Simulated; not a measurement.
# BaTiO3/CaSnO3: a barrier between doped leads, part 3 of 3

Aim: the conductance of BaTiO3/CaSnO3 at 300 K as the leads are doped. The lead is BaTiO3 perovskite(001) and the layer set into it CaSnO3 perovskite(001), on a common net of side 4.03 Å (+0.0 % and -0.7 % against typed lattice constants near PBE's). Layer spacings come from each crystal relaxed along the normal on that net, and the joins take the mean spacing. The first steps treat the bulk crystals alone. LDA has lattice constants of its own, so the true strain differs.

LDA DFT, plane waves, PAW files (the session's first sound run).

So far, transmission at the Fermi level (a spin, zone mean): step 6 (conductance between doped leads, carrier density 2e21 holes …) 0.326. Also channels of the lower lead: step 6 0.358.

### 7. Conductance between doped leads, carrier density 1e21 holes a cm³

Level of this step: LDA DFT, plane waves, PAW files; ballistic transmission by layer matching, the first crystal as both leads.

Another carrier density.

input.yaml reads:

```yaml
crystal:
  lattice:
    - [4.03, 0.0, 0.0]
    - [0.0, 4.03, 0.0]
    - [0.0, 0.0, 35.0297220586]
  atoms:
    - { symbol: O, position: [0.5, 0.0, 0.0] }
    - { symbol: O, position: [0.0, 0.5, 0.0] }
    - { symbol: Ti, position: [0.5, 0.5, 0.0] }
    - { symbol: O, position: [0.5, 0.5, 0.0552972563] }
    - { symbol: Ba, position: [0.0, 0.0, 0.0552972563] }
    - { symbol: O, position: [0.5, 0.0, 0.1105945127] }
    - { symbol: O, position: [0.0, 0.5, 0.1105945127] }
    - { symbol: Ti, position: [0.5, 0.5, 0.1105945127] }
    - { symbol: O, position: [0.5, 0.5, 0.165891769] }
    - { symbol: Ba, position: [0.0, 0.0, 0.165891769] }
    - { symbol: O, position: [0.5, 0.0, 0.2211890253] }
    - { symbol: O, position: [0.0, 0.5, 0.2211890253] }
    - { symbol: Ti, position: [0.5, 0.5, 0.2211890253] }
    - { symbol: O, position: [0.5, 0.5, 0.2764862816] }
    - { symbol: Ba, position: [0.0, 0.0, 0.2764862816] }
    - { symbol: O, position: [0.5, 0.0, 0.331783538] }
    - { symbol: O, position: [0.0, 0.5, 0.331783538] }
    - { symbol: Ti, position: [0.5, 0.5, 0.331783538] }
    - { symbol: O, position: [0.5, 0.5, 0.3870807943] }
    - { symbol: Ba, position: [0.0, 0.0, 0.3870807943] }
    - { symbol: O, position: [0.5, 0.0, 0.4423780506] }
    - { symbol: O, position: [0.0, 0.5, 0.4423780506] }
    - { symbol: Ti, position: [0.5, 0.5, 0.4423780506] }
    - { symbol: O, position: [0.5, 0.5, 0.4976753069] }
    - { symbol: Ba, position: [0.0, 0.0, 0.4976753069] }
    - { symbol: O, position: [0.5, 0.0, 0.5529725633] }
    - { symbol: O, position: [0.0, 0.5, 0.5529725633] }
    - { symbol: Ti, position: [0.5, 0.5, 0.5529725633] }
    - { symbol: O, position: [0.5, 0.5, 0.6082698196] }
    - { symbol: Ba, position: [0.0, 0.0, 0.6082698196] }
    - { symbol: O, position: [0.5, 0.0, 0.6635670759] }
    - { symbol: O, position: [0.0, 0.5, 0.6635670759] }
    - { symbol: Ti, position: [0.5, 0.5, 0.6635670759] }
    - { symbol: O, position: [0.5, 0.5, 0.7188643322] }
    - { symbol: Ba, position: [0.0, 0.0, 0.7188643322] }
    - { symbol: O, position: [0.5, 0.0, 0.7747427618] }
    - { symbol: O, position: [0.0, 0.5, 0.7747427618] }
    - { symbol: Sn, position: [0.5, 0.5, 0.7747427618] }
    - { symbol: O, position: [0.5, 0.5, 0.8312023647] }
    - { symbol: Ca, position: [0.0, 0.0, 0.8312023647] }
    - { symbol: O, position: [0.5, 0.0, 0.8876619675] }
    - { symbol: O, position: [0.0, 0.5, 0.8876619675] }
    - { symbol: Sn, position: [0.5, 0.5, 0.8876619675] }
    - { symbol: O, position: [0.5, 0.5, 0.9441215704] }
    - { symbol: Ca, position: [0.0, 0.0, 0.9441215704] }
total_charge: 0.56891
kpoints:
  mp_grid: { grid: [12, 12, 3] }
scf:
  occupations: { method: fermi_dirac, width: 0.02585 }
  max_iter: 120
hamiltonian:
  xc: lda
output:
  eigenvalues: true
  transmission: { leads: [[15, 20]], kmesh: [24, 24] }
  write_potential: true
  write_density: true
  volumetric_format: npy
```

Started as:

```sh
$ dft run input.yaml --threads 4 --pin off --max-ram 16384MiB --backend cpu --events-out ev --progress --plain --runs-dir out
```

Numbers of over 12 decimals in the logs are rounded to 6 here.

Output:

```text
[...]
Crystal: 45 atoms, lattice volume = 568.914 Å³
Basis set: ecut = 420 eV, 11205 PW (Γ)
Bands: 227, of which v1, the nominal top of the filled ones, is band 182 counted from 1 (181 counted from 0)
Symmetry: 8 space group operations
[...]
k-points: 56 of 432 (time reversal used)
[...]
SCF iter   1: F=—  HF=-87979.319287 eV  |F-HF|=—  |Δ(HF+E_count)|=         —  Δρ=1.98e-2  dr2=3.50e0  ethr=1.77e-3  ⟨swp⟩=6.8  Hψ=56069  notcnv=0  defer=716
[...]
SCF iter  14: F=-87978.836906 eV  HF=-87978.836906 eV  |F-HF|=4.90e-8  |Δ(HF+E_count)|=   6.87e-9  Δρ=7.51e-7  dr2=5.01e-8  ethr=2.75e-11  ⟨swp⟩=12.5  Hψ=60974  notcnv=0
SCF 1 converged in 14 iterations: F = -87978.836906 eV  dr2 = 5.01e-8
[...]
transmission: 419 of 4186 steps passed
transmission: 841 of 4186 steps passed
[...]
transmission: 4186 of 4186 steps passed
Second SCF, for the conductance: iteration 1, dr2 1.878e-5 eV
Second SCF, for the conductance: iteration 2, dr2 7.937e-7 eV
Second SCF, for the conductance: iteration 3, dr2 7.716e-6 eV
Second SCF, for the conductance: iteration 4, dr2 3.013e-6 eV
Second SCF, for the conductance: iteration 5, dr2 1.314e-6 eV
Second SCF, for the conductance: iteration 6, dr2 5.382e-7 eV
Second SCF, for the conductance: iteration 7, dr2 6.127e-8 eV
transmission: 419 of 4186 steps passed
transmission: 841 of 4186 steps passed
[...]
transmission: 4186 of 4186 steps passed
SCF converged after 14 iterations
Free energy (F): -87978.836906 eV
[...]
Internal energy: -87978.811047 eV  (E = F + TS)
E sigma→0 (E₀):  -87978.823977 eV
Entropy (-TS):   -0.025859 eV (-0.575 meV/atom)
Fermi energy:    9.780228 eV
[...]
--- Band table (eV; the first three rows and the last of 56) ---
  k-point 0: bands = [... 178 lower, 9.6139, 9.6630, 9.6951, 9.6951, 11.5622, 11.5804, 11.6098, 11.6418, ... 41 higher]
  k-point 1: bands = [... 178 lower, 9.6139, 9.6490, 9.6952, 9.6952, 11.5622, 11.5804, 11.6098, 11.6418, ... 41 higher]
  k-point 2: bands = [... 178 lower, 9.5371, 9.5501, 9.6361, 9.6396, 11.7086, 11.7172, 11.7422, 11.7520, ... 41 higher]
  k-point 55: bands = [... 178 lower, 9.7743, 9.8059, 9.8451, 9.8451, 13.3575, 13.3575, 13.4274, 13.4274, ... 41 higher]
--- Transmission ---
  basis      : 145 plane waves across, 46 finite elements along
  points     : 91, standing for a mesh of 24 x 24
[...]
filled         : 0.0 meV over the level at which it is neutral
    channels       : 1.840278e-1 a spin
[...]
slowest decay  : 0.0381 /Å at (0.5000, 0.0833)
  junction   : crystal 0 to crystal 0, 13.29 to 44.44 Å
    transmission   : 1.655753e-1 a spin
[...]
resistance     : 1.4538e-3 Ω µm² beyond half of each lead's own
```

Wall time 31 min (4 threads of Intel Xeon 6975P-C (Granite Rapids), shared host); peak memory 14 GiB.

This step gave:

```yaml
free_energy: -87978.8369 eV
fermi_energy: 9.780 eV
transmission_at_the_fermi_level_a_spin_zone_mean: 0.1656
channels_of_the_lower_lead: 0.1840
potential_step_in_the_lower_lead: 6.2 meV
ballistic_conductance_of_the_lower_lead: 1.02e14 S/m²
junction_conductance: 8.90e13 S/m²
error_estimates_by_source_in_the_log_s_order: 2.4, 0.4, 6.4, 170.2, 0 %
resistance_area_product_beyond_the_leads: 0.001454 Ω um²
```

One spin. The transmission, zone mean by energy, zero at the Fermi level of the second SCF:

```tsv
energy (eV)	transmission, zone mean
-0.259	0.543
-0.233	0.542
-0.207	0.514
-0.181	0.497
-0.155	0.492
-0.129	0.475
-0.103	0.418
-0.078	0.392
-0.052	0.334
-0.026	0.285
0.000	0.166
0.026	0.104
0.052	0.0296
0.078	0
0.103	0
0.129	0
0.155	0
0.181	0
0.207	0
0.233	0
0.259	0
```

One spin. Open channels, zone mean against energy, zero at the Fermi level of the second SCF:

```tsv
energy (eV)	open channels, zone mean
-0.259	0.957
-0.233	0.922
-0.207	0.783
-0.181	0.707
-0.155	0.679
-0.129	0.665
-0.103	0.540
-0.078	0.472
-0.052	0.406
-0.026	0.316
0.000	0.184
0.026	0.108
0.052	0.0312
0.078	0
0.103	0
0.129	0
0.155	0
0.181	0
0.207	0
0.233	0
0.259	0
```

Transmission over k1 and k2. At 0.0000 eV from the Fermi level.

Ten even steps from '0' (0.00) to '9' (1.99):
```
784444430000000003444448
544000000000000000000044
440000000000000000000004
540000000000000000000004
540000000000000000000004
540000000000000000000004
530000000000000000000003
400000000000000000000000
400000000000000000000000
000000000000000000000000
000000000000000000000000
000000000000000000000000
000000000000000000000000
000000000000000000000000
400000000000000000000000
400000000000000000000000
530000000000000000000003
540000000000000000000004
540000000000000000000004
540000000000000000000004
440000000000000000000004
544000000000000000000044
784444430000000003444448
975455554400000445555457
```
Columns: k1 (b1) from -0.5 to 0.458; rows upwards: k2 (b2) from -0.5 to 0.458.

Open channels of the lower lead over k1 and k2. At 0.0000 eV from the Fermi level.

Ten even steps from '0' (0.00) to '9' (2.00):
```
995555550000000005555559
955000000000000000000055
550000000000000000000005
550000000000000000000005
550000000000000000000005
550000000000000000000005
550000000000000000000005
500000000000000000000000
500000000000000000000000
000000000000000000000000
000000000000000000000000
000000000000000000000000
000000000000000000000000
000000000000000000000000
500000000000000000000000
500000000000000000000000
550000000000000000000005
550000000000000000000005
550000000000000000000005
550000000000000000000005
550000000000000000000005
955000000000000000000055
995555550000000005555559
999555555500000555555599
```
Columns: k1 (b1) from -0.5 to 0.458; rows upwards: k2 (b2) from -0.5 to 0.458.

G = 8.9e13 S/m² (1/G = 0.0112 Ω µm²), 0.63 times the step before of this kind, a change inside the error estimates. The largest error estimate is 170 %, from the leads' potential steps. In the worse lead the potential repeats within 6.2 meV, which the program lets pass, though it still puts 170 % of error on the junction's conductance through them.

### 8. Conductance between doped leads, carrier density 2e20 holes a cm³

Another carrier density.

input.yaml, as its differences from that of step 7:

```diff
@@ -51,3 +51,3 @@
     - { symbol: Ca, position: [0.0, 0.0, 0.9441215704] }
-total_charge: 0.56891
+total_charge: 0.11378
 kpoints:
```

Output:

```text
[...]
Crystal: 45 atoms, lattice volume = 568.914 Å³
Basis set: ecut = 420 eV, 11205 PW (Γ)
Bands: 227, of which v1, the nominal top of the filled ones, is band 182 counted from 1 (181 counted from 0)
Symmetry: 8 space group operations
[...]
k-points: 56 of 432 (time reversal used)
[...]
--- Transmission ---
  basis      : 145 plane waves across, 46 finite elements along
  points     : 91, standing for a mesh of 24 x 24
[...]
filled         : 2.7 meV over the level at which it is neutral
    channels       : 1.041667e-2 a spin
[...]
slowest decay  : 0.0184 /Å at (0.5000, 0.4167)
  junction   : crystal 0 to crystal 0, 13.29 to 44.44 Å
    transmission   : 1.031171e-2 a spin
[...]
resistance     : 3.7064e-3 Ω µm² beyond half of each lead's own
[key lines of the parts left out:]
SCF converged after 8 iterations
Free energy (F): -87974.365831 eV
Fermi energy:    9.881101 eV
```

Wall time 34 min (4 threads); peak memory 14 GiB.

One spin. Transmission, zone mean against energy, zero at the Fermi level of the second SCF:

```tsv
energy (eV)	transmission, zone mean
-0.259	0.447
-0.233	0.442
-0.207	0.421
-0.181	0.385
-0.155	0.355
-0.129	0.333
-0.103	0.294
-0.078	0.234
-0.052	0.121
-0.026	0.0785
0.000	0.0103
0.026	0
0.052	0
0.078	0
0.103	0
0.129	0
0.155	0
0.181	0
0.207	0
0.233	0
0.259	0
```

G = 2.3e13 S/m² (1/G = 0.0429 Ω µm²), 0.26 times the step before of this kind, a change inside the error estimates. The largest error estimate is 1626 %, from the leads' potential steps. In the worse lead the potential repeats within 12 meV, which the program lets pass, though it still puts 1626 % of error on the junction's conductance through them.

### 9. The runs side by side

This step: Conductance of a barrier between doped leads against the carrier density.

No new run: the results side by side.

Ladder, by row:

```tsv
level	run	conductance_crystal_0	G (S/m²)	resistance beyond half of each lead's own (Ω µm²)	lead_level	core seconds
2e21	converged	1.63e14	1.40e14	0.001013	0	6893
1e21	converged	1.02e14	8.90e13	0.001454	0	6998
2e20	converged	2.55e13	2.33e13	0.003706	0	7638
```

### 10. The same cell, other settings

This step: LDA DFT, plane waves, PAW files; ballistic transmission by layer matching, the first crystal as both leads; changed: scf.occupations = {"method": "gaussian", "width": 2.0}.

This run repeats an earlier one, its twin (the doped run, BaTiO3 14 / CaSnO3 4), with two settings changed (scf.occupations.method, scf.occupations.width; files written aside). The setting was drawn as a possible misstep, on purpose. Where the input is shown as a difference, that is against the step before, not the twin.

input.yaml, as its differences from that of step 8:

```diff
@@ -51,3 +51,3 @@
     - { symbol: Ca, position: [0.0, 0.0, 0.9441215704] }
-total_charge: 0.11378
+total_charge: 1.13783
 kpoints:
@@ -55,3 +55,3 @@
 scf:
-  occupations: { method: fermi_dirac, width: 0.02585 }
+  occupations: { method: gaussian, width: 2.0 }
   max_iter: 120
```

Output:

```text
band count auto-derived: 276 (N_el = 362.9; filled up to band 182; 227 by the electrons, moments and atoms)
Engine: dft, x86_64-unknown-linux-gnu
Pseudopotentials: kind: paw
Pseudopotential: O, paw, valence charge 6, recommended cutoff 420 eV (normal), O.paw
Pseudopotential: Ti, paw, valence charge 12, recommended cutoff 420 eV (normal), Ti.paw
Pseudopotential: Ba, paw, valence charge 10, recommended cutoff 420 eV (normal), Ba.paw
Pseudopotential: Sn, paw, valence charge 14, recommended cutoff 420 eV (normal), Sn.paw
Pseudopotential: Ca, paw, valence charge 10, recommended cutoff 420 eV (normal), Ca.paw
Functional definition: SPW92
  exchange = slater_x
  correlation = pw_c
Crystal: 45 atoms, lattice volume = 568.914 Å³
Basis set: ecut = 420 eV, 11205 PW (Γ)
Bands: 276, of which v1, the nominal top of the filled ones, is band 181 counted from 1 (180 counted from 0)
Symmetry: 8 space group operations
Space group: P4mm (ITA 99), of the structure as read, at distance tolerance 8.3e-5 Å
k-points: 56 of 432 (time reversal used)
Non-local potential: O, projectors of the file, l = 0: 2, l = 1: 2, l = 2: 1
Non-local potential: Ti, projectors of the file, l = 0: 3, l = 1: 2, l = 2: 3, l = 3: 1
Non-local potential: Ba, projectors of the file, l = 0: 3, l = 1: 2, l = 2: 2, l = 3: 2
Non-local potential: Sn, projectors of the file, l = 0: 2, l = 1: 2, l = 2: 2, l = 3: 2
Non-local potential: Ca, projectors of the file, l = 0: 3, l = 1: 2, l = 2: 2
PAW form: soft (Blöchl's): semilocal exchange-correlation on the pseudo side does not see the compensation charge
PAW frozen core: O, regenerated for the run's functional, and the local potential with it (the file was generated under x = pbe(κ = 0.804, μ = 0.219515), c = pbe(β = 0.066725))
PAW frozen core: Ti, regenerated for the run's functional, and the local potential with it (the file was generated under x = pbe(κ = 0.804, μ = 0.219515), c = pbe(β = 0.066725))
PAW frozen core: Ba, regenerated for the run's functional, and the local potential with it (the file was generated under x = pbe(κ = 0.804, μ = 0.219515), c = pbe(β = 0.066725))
PAW frozen core: Sn, regenerated for the run's functional, and the local potential with it (the file was generated under x = pbe(κ = 0.804, μ = 0.219515), c = pbe(β = 0.066725))
PAW frozen core: Ca, regenerated for the run's functional, and the local potential with it (the file was generated under x = pbe(κ = 0.804, μ = 0.219515), c = pbe(β = 0.066725))
PAW one-centre angular grid: O, 110 points (default); XC on 64 Gauss nodes
PAW one-centre angular grid: Ti, 590 points (default); XC on 64 Gauss nodes
PAW one-centre angular grid: Ba, 194 points (default); XC on 64 Gauss nodes
PAW one-centre angular grid: Sn, 590 points (default); XC on 64 Gauss nodes
[...]
preconditioner: auto → Resta (q_TF=auto, 2.531 Å⁻¹)  ε∞=4.0  [insulator: Δε(μ)=2.308 eV  Ē_g=15.632 eV  σ=2.000 eV  W_gap=0.57  n_scr=172 (ndim 8)  ℏωp=27.1 eV  f_vac=0.000  D(μ)=8.70/eV (n_scr^D=46)  ε∞_Penn≈4.0]
SCF iter   5: F=—  HF=-87990.856808 eV  |F-HF|=—  |Δ(HF+E_count)|=   2.72e-3  Δρ=6.00e-4  dr2=2.13e-3  ethr=8.47e-6  ⟨swp⟩=2.3  Hψ=24892  notcnv=0
SCF iter   6: F=—  HF=-87990.856238 eV  |F-HF|=—  |Δ(HF+E_count)|=   5.70e-4  Δρ=1.38e-4  dr2=3.89e-4  ethr=5.88e-7  ⟨swp⟩=2.0  Hψ=27617  notcnv=0
SCF iter   7: F=—  HF=-87990.856194 eV  |F-HF|=—  |Δ(HF+E_count)|=   4.40e-5  Δρ=4.64e-5  dr2=2.54e-5  ethr=1.07e-7  ⟨swp⟩=2.0  Hψ=17929  notcnv=0
SCF iter   8: F=—  HF=-87990.856918 eV  |F-HF|=—  |Δ(HF+E_count)|=   7.24e-4  Δρ=9.26e-6  dr2=1.77e-6  ethr=6.99e-9  ⟨swp⟩=2.0  Hψ=25655  notcnv=0
SCF iter   9: F=-87990.856918 eV  HF=-87990.856918 eV  |F-HF|=4.91e-8  |Δ(HF+E_count)|=   8.22e-8  Δρ=2.91e-6  dr2=6.60e-8  ethr=2.76e-11  ⟨swp⟩=12.5  Hψ=82971  notcnv=0
SCF 1 converged in 9 iterations: F = -87990.856918 eV  dr2 = 6.60e-8
[...]
transmission: 419 of 4186 steps passed
transmission: 838 of 4186 steps passed
WARN: the run was ended behind the SCF: a stop after 1201 completed steps of the transmission. The result of record stands; what else was asked for is given out only as far as it was finished by then, or is formed of that. The run will not end as completed
SCF converged after 9 iterations
Free energy (F): -87990.856918 eV
Harris-Foulkes:  -87990.856918 eV  (|F-HF|=4.91e-8)
Internal energy: -87973.410080 eV  (E = F + TS)
E sigma→0 (E₀):  -87982.133499 eV
Entropy (-TS):   -17.446838 eV (-387.708 meV/atom)
Fermi energy:    11.262510 eV
--- Per-component energies (eV) ---
  E_band       = -1301.643349
  E_kinetic    = 8739.833196
  E_local      = -19603.631852  (includes V_loc(G=0)·N_el)
  E_nonlocal   = 1909.040865
  E_hartree    = 7921.780268
  E_xc         = -4843.047209
  E_vxc        = -4874.804245  (∫ρ·V_xc dr)
  E_paw        = -55996.596097  (= ΣΔE_a)
  E_vpaw       = -3315.701439  (= ΣTr[D̂ρ^β])
  E_aug_tail   = 0.067284  (compensation charges beyond the density's cutoff)
  E_ewald      = -26109.148804
  E_core_change = 8.292270  (= ΣΔE_core)
  E_smearing   = -17.446838  (= −TS)
  E_closure    = -0.000000  (closes the sum)
  E_deformation_potential = 24.144407  (in the stress; not in F)
  Σ components = -87990.856918   (vs F -87990.856918, Δ=0.00e0)
--- Band table (eV; the first three rows and the last of 56) ---
  k-point 0: bands = [... 177 lower, 9.6193, 9.6193, 9.6749, 9.7068, 9.7068, 12.1137, 12.1309, 12.1623, ... 91 higher]
  k-point 1: bands = [... 177 lower, 9.6193, 9.6193, 9.6654, 9.7069, 9.7069, 12.1137, 12.1309, 12.1623, ... 91 higher]
  k-point 2: bands = [... 177 lower, 9.4689, 9.5572, 9.5664, 9.6565, 9.6585, 12.2486, 12.2615, 12.2873, ... 91 higher]
  k-point 55: bands = [... 177 lower, 9.7005, 9.7130, 9.7658, 9.8087, 9.8087, 13.8976, 13.8976, 13.9581, ... 91 higher]
Error: SIGTERM received: cancelled by the caller after 1201 completed steps of the transmission, in an analysis behind the self-consistent cycle: that cycle's result was reported, and what else the deck asks for behind it is given out only as far as it was finished by then, or is formed of that: a new run makes the rest, from the state that this one saved, where it saved one
```

The job ended after 10 min (4 threads; peak memory 7.4 GiB).

The run was cut off at the time limit after its SCF cycle had converged; no result of it is taken.

The program's message: “Error: SIGTERM received: cancelled by the caller after 1201 completed steps of the transmission, in an analysis behind the self-consistent cycle: that cycle's result was reported, and what else the de …”

The fault put into the input: a smearing of electronvolts (scf.occupations = {"method": "gaussian", "width": 2.0}).

### 11. Outcome

- conductance, 2e21 holes a cm³: 1.4e14 S/m²
- conductance, 1e21 holes a cm³: 8.9e13 S/m²
- conductance, 2e20 holes a cm³: 2.3e13 S/m²

From 2e20 holes a cm³ to 2e21 holes a cm³ the conductance goes from 2.3e13 S/m² to 1.4e14 S/m², as the density to the power ln(6.01) / ln(10) = 0.78. The lead's own ballistic conductance grows with the power 0.81, on the same typed meshes. Against the lead's own ballistic conductance the layer passes 91 % at the lowest density and 86 % at the highest. The program's largest error estimate on these conductances is 1626 %, from the leads' potential steps, in the run that gave 2.3e13 S/m², so that value may be off by a large factor, and what is derived from it shares the doubt. The densities are means over the cell: the compensating background is uniform, while the carriers settle where the band edge favours them, so the layer is left charged and its barrier shifts with the density. The mesh is typed, not refined.

[Logs are printed without paths, hosts, clocks, repeated set-up lines and the standing remarks that a program may print on its own settings, such as how far it seeks lower states.]

[Hosts, paths, dates, database ids (printed as entryN), source tags and the programs' standing remarks are cut or masked in the printed files.]
